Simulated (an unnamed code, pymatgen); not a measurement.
# Diffraction from NiAg₂S₂ with Ni on site 2 exchanged with Ag on site 1

Space group Immm (no. 71), a = 3.2399 Å, b = 6.6939 Å, c = 7.9162 Å.

| site | atom | x | y | z |
| --- | --- | --- | --- | --- |
| 4j | Ag | 0 | 1/2 | 0.8004 |
| 2a | Ni | 0 | 0 | 0 |
| 4h | S | 1/2 | 0.7703 | 0 |

The structure is made up (other elements in a known structure type) and was relaxed with DFT (PBE) in that symmetry; it need not be stable.

Calculated pattern (pymatgen): kinematic powder X-ray diffraction, neutral independent atoms without anomalous dispersion, Lorentz-polarisation factor of an unpolarised beam without monochromator, isotropic B of 0.51 Å² (Ag), 0.56 Å² (Ni) and 0.79 Å² (S).

Radiation: Cu Kα (mean) X-rays, λ = 1.54184 Å; lines of intensity 0.1 or more. Sites are counted in the order of the table. The series: Ni on site 2 exchanged with Ag on site 1. At x = 0.3 the mixed sites hold 0.85 Ag, 0.15 Ni (multiplicity 4); 0.7 Ni, 0.3 Ag (multiplicity 2), and the other members scale with x.

Line positions don't change along the series; relative intensities do.

| 2θ (°) | hkl | x = 0 | 0.05 | 0.15 | 0.25 | 0.3 |
| --- | --- | --- | --- | --- | --- | --- |
| 17.35 | 011 | 0.2 | 0.5 | 1.4 | 2.8 | 3.6 |
| 22.46 | 002 | 3.8 | 3.1 | 1.9 | 1.1 | 0.7 |
| 26.63 | 020 | 60.5 | 60.3 | 59.8 | 59.3 | 59.1 |
| 29.80 | 101 | 8.4 | 8.8 | 9.5 | 10.3 | 10.7 |
| 30.66 | 110 | 46.9 | 44.1 | 38.9 | 34.0 | 31.7 |
| 35.11 | 022 | 36.5 | 34.6 | 31.1 | 27.7 | 26.1 |
| 36.60 | 013 | 66.4 | 66.3 | 66.3 | 66.2 | 66.2 |
| 38.34 | 112 | 100.0 | 100.0 | 100.0 | 100.0 | 100.0 |
| 40.39 | 121 | 58.3 | 59.0 | 60.5 | 62.0 | 62.8 |
| 42.07 | 031 | 0.5 | 0.4 | 0.2 | 0.1 | <0.1 |
| 44.27 | 103 | 18.6 | 17.6 | 15.8 | 14.1 | 13.3 |
| 45.85 | 004 | 9.6 | 9.7 | 10.0 | 10.2 | 10.4 |
| 49.61 | 130 | 7.4 | 6.9 | 5.9 | 5.0 | 4.5 |
| 52.41 | 123 | 2.3 | 1.9 | 1.4 | 0.9 | 0.7 |
| 53.80 | 033 | 15.2 | 15.2 | 15.2 | 15.2 | 15.2 |
| 53.81 | 024 | 1.6 | 1.6 | 1.8 | 1.9 | 2.0 |
| 54.86 | 040 | 16.6 | 16.5 | 16.4 | 16.3 | 16.2 |
| 55.10 | 132 | 40.1 | 40.1 | 40.1 | 40.1 | 40.0 |
| 56.84 | 200 | 15.4 | 15.3 | 15.2 | 15.1 | 15.1 |
| 59.90 | 211 | <0.1 | <0.1 | <0.1 | 0.1 | 0.2 |
| 60.02 | 042 | 0.8 | 0.7 | 0.5 | 0.4 | 0.3 |
| 60.05 | 015 | 4.9 | 4.5 | 4.0 | 3.4 | 3.1 |
| 61.89 | 202 | 0.6 | 0.5 | 0.3 | 0.2 | 0.2 |
| 63.68 | 141 | 2.2 | 2.3 | 2.5 | 2.7 | 2.8 |
| 63.84 | 220 | 9.0 | 8.9 | 8.9 | 8.8 | 8.8 |
| 65.63 | 105 | 8.0 | 8.0 | 7.9 | 7.9 | 7.8 |
| 68.59 | 222 | 8.3 | 7.9 | 7.0 | 6.2 | 5.9 |
| 69.52 | 213 | 16.5 | 16.5 | 16.5 | 16.5 | 16.5 |

Among lines that reach an intensity of 2 and stay in both lists, at x = 0.3 011 rises most in proportion (0.2 to 3.6) and 002 falls most (3.8 to 0.7). Each list is scaled to its own strongest line, so a change of that line moves all others; ratios of lines are what counts.

The contrast between Ni and Ag is 19 electrons for X-rays and 4.38 fm for neutrons (10.3 and 5.922 fm).

The same ends with neutrons of λ = 1 Å (isotropic B of 0.66 Å² (Ag), 0.74 Å² (Ni) and 0.68 Å² (S)), 2θ from 0° to 45°, the lines of either list (24 at most); a dash means under 0.1:

| 2θ (°) | hkl | x = 0 | 0.3 |
| --- | --- | --- | --- |
| 11.23 | 011 | 35.9 | 21.6 |
| 14.51 | 002 | 8.3 | 3.4 |
| 17.18 | 020 | 39.2 | 40.3 |
| 19.20 | 101 | 15.6 | 12.7 |
| 19.74 | 110 | 1.1 | 5.3 |
| 22.56 | 022 | 3.7 | 8.6 |
| 23.50 | 013 | 64.1 | 64.3 |
| 24.59 | 112 | 100.0 | 100.0 |
| 25.87 | 121 | 93.7 | 87.6 |
| 26.93 | 031 | 2.2 | 0.9 |
| 28.29 | 103 | 2.7 | 5.8 |
| 29.27 | 004 | 18.2 | 17.0 |
| 31.58 | 130 | - | 0.4 |
| 33.29 | 123 | 5.5 | 2.1 |
| 34.13 | 033 | 22.1 | 22.1 |
| 34.14 | 024 | 4.8 | 3.9 |
| 34.77 | 040 | 24.6 | 25.3 |
| 34.91 | 132 | 64.0 | 64.3 |
| 35.56 | 114 | 4.6 | 2.4 |
| 35.96 | 200 | 24.2 | 24.9 |
| 37.78 | 211 | 6.0 | 3.6 |
| 37.86 | 042 | 1.8 | 0.6 |
| 37.87 | 015 | - | 0.7 |
| 38.96 | 202 | 2.1 | 0.9 |

Measured cost of this study's runs, whether or not they are used above (NiAg2S2), all on 4 threads of Intel Xeon Platinum 8488C (Sapphire Rapids), shared host:

| program | run | level | atoms | k-mesh | cutoff | runs | wall time |
| --- | --- | --- | --- | --- | --- | --- | --- |
| pymatgen | X-ray powder pattern | – | – | – | – | 5 | 1.3 to 1.5 s each |
| pymatgen | neutron powder pattern | – | – | – | – | 2 | 1.3 to 1.4 s each |
| unnamed code | cell relaxation | PBE, spin-polarised | 5 | 9×9×9 | 420 eV | 1 | 98 s |

[A formula made up here can match a known compound.]
